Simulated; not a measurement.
# GeBr2 (model cell, started as fluorite), mode at q = (0, -0.5, -0.5) of 73.0i cm⁻¹, pattern of space group no. 59: energy from the parent against largest atomic shift, fitted and tested on a withheld row

System: GeBr2 (model cell, started as fluorite), mode at q = (0, -0.5, -0.5) of 73.0i cm⁻¹, pattern of space group no. 59, 2 Ge and 4 Br in the cell. Cell as run: a = 4.848, b = 4.848, c = 6.856 Å, angles 90.0, 90.0, 90.0°, 6 atoms. From the study “GeBr2 (model cell, started as fluorite): following an unstable mode”.

Method: DFT PBEsol, scalar-relativistic, plane waves, PAW. Settings shared by all rows: cutoff 420 eV. Each path keeps the symmetry of its pattern, so a lower phase may lie along a pattern not tried. The starting cell was built on a prototype and not taken from a measurement, so the phase need not exist.

Computed values, one withheld:

| largest atomic shift (Å) | energy from the parent (meV/atom) |
| --- | --- |
| 0 | 0.00 |
| 0.04 | -0.39 |
| 0.08 | -1.53 |
| 0.14 | -4.44 |
| 0.22 | ? |
| 0.32 | -15.88 |
| 0.45 | -15.18 |
| 0.6 | 14.62 |

Q: Fit the rows given and predict the energy from the parent at largest atomic shift = 0.22 Å.

**Law.** Measured from the parent, where it is zero, the energy is expanded in even powers of the amplitude, as for a mode whose two signs are alike. In symbols, E = c2 u² + c4 u⁴ + c6 u⁶, with energy from the parent in meV/atom.

**Fit.** Least squares on 6 rows gives c2 = -242.746, c4 = 882.099 and c6 = -263.886.

| largest atomic shift (Å) | computed | fit | computed − fit |
| --- | --- | --- | --- |
| 0.04 | -0.39 | -0.386 | -0.004 |
| 0.08 | -1.53 | -1.518 | -0.012 |
| 0.14 | -4.44 | -4.421 | -0.019 |
| 0.32 | -15.88 | -15.891 | 0.011 |
| 0.45 | -15.18 | -15.176 | -0.004 |
| 0.6 | 14.62 | 14.620 | 0.000 |

The quadratic term is negative, so the parent is unstable along this mode; the fit's minimum lies at u = 0.384 Å, 17.5 meV/atom down.

**Prediction.** At largest atomic shift = 0.22 Å the law predicts -9.712 meV/atom. The computed value is -9.73 meV/atom, 0.018 below the prediction (0.2 % of it). The row lies between fitted rows, so this is an interpolation. The miss is 1.7 times the rms residual of the fit, 0.011.

Wall times in the study that this comes from, which may hold more runs than are used here (PBEsol, GeBr2, cutoff 420 eV), all on 4 threads of Arm Neoverse V2, shared host:

| run | atoms | k-mesh | q-mesh | runs | wall time |
| --- | --- | --- | --- | --- | --- |
| SCF | 3 | 4×4×4 | – | 1 | 0.4 s |
| cell relaxation | 3 | 6×6×6 | – | 1 | 2 s |
| cell relaxation | 3 | 8×8×8 | – | 1 | 1.6 s |
| DFPT phonons and Raman tensors | 3 | 8×8×8 | – | 1 | 1.7 min |
| DFPT phonons | 3 | 8×8×8 | 4×4×4 | 1 | 2.5 min |
| SCF | 6 | 6×6×4 | – | 8 | 2.2 to 3.5 s each |

[Hosts, paths, dates, database ids (printed as entryN), source tags and the programs' standing remarks are cut or masked in the printed files.]
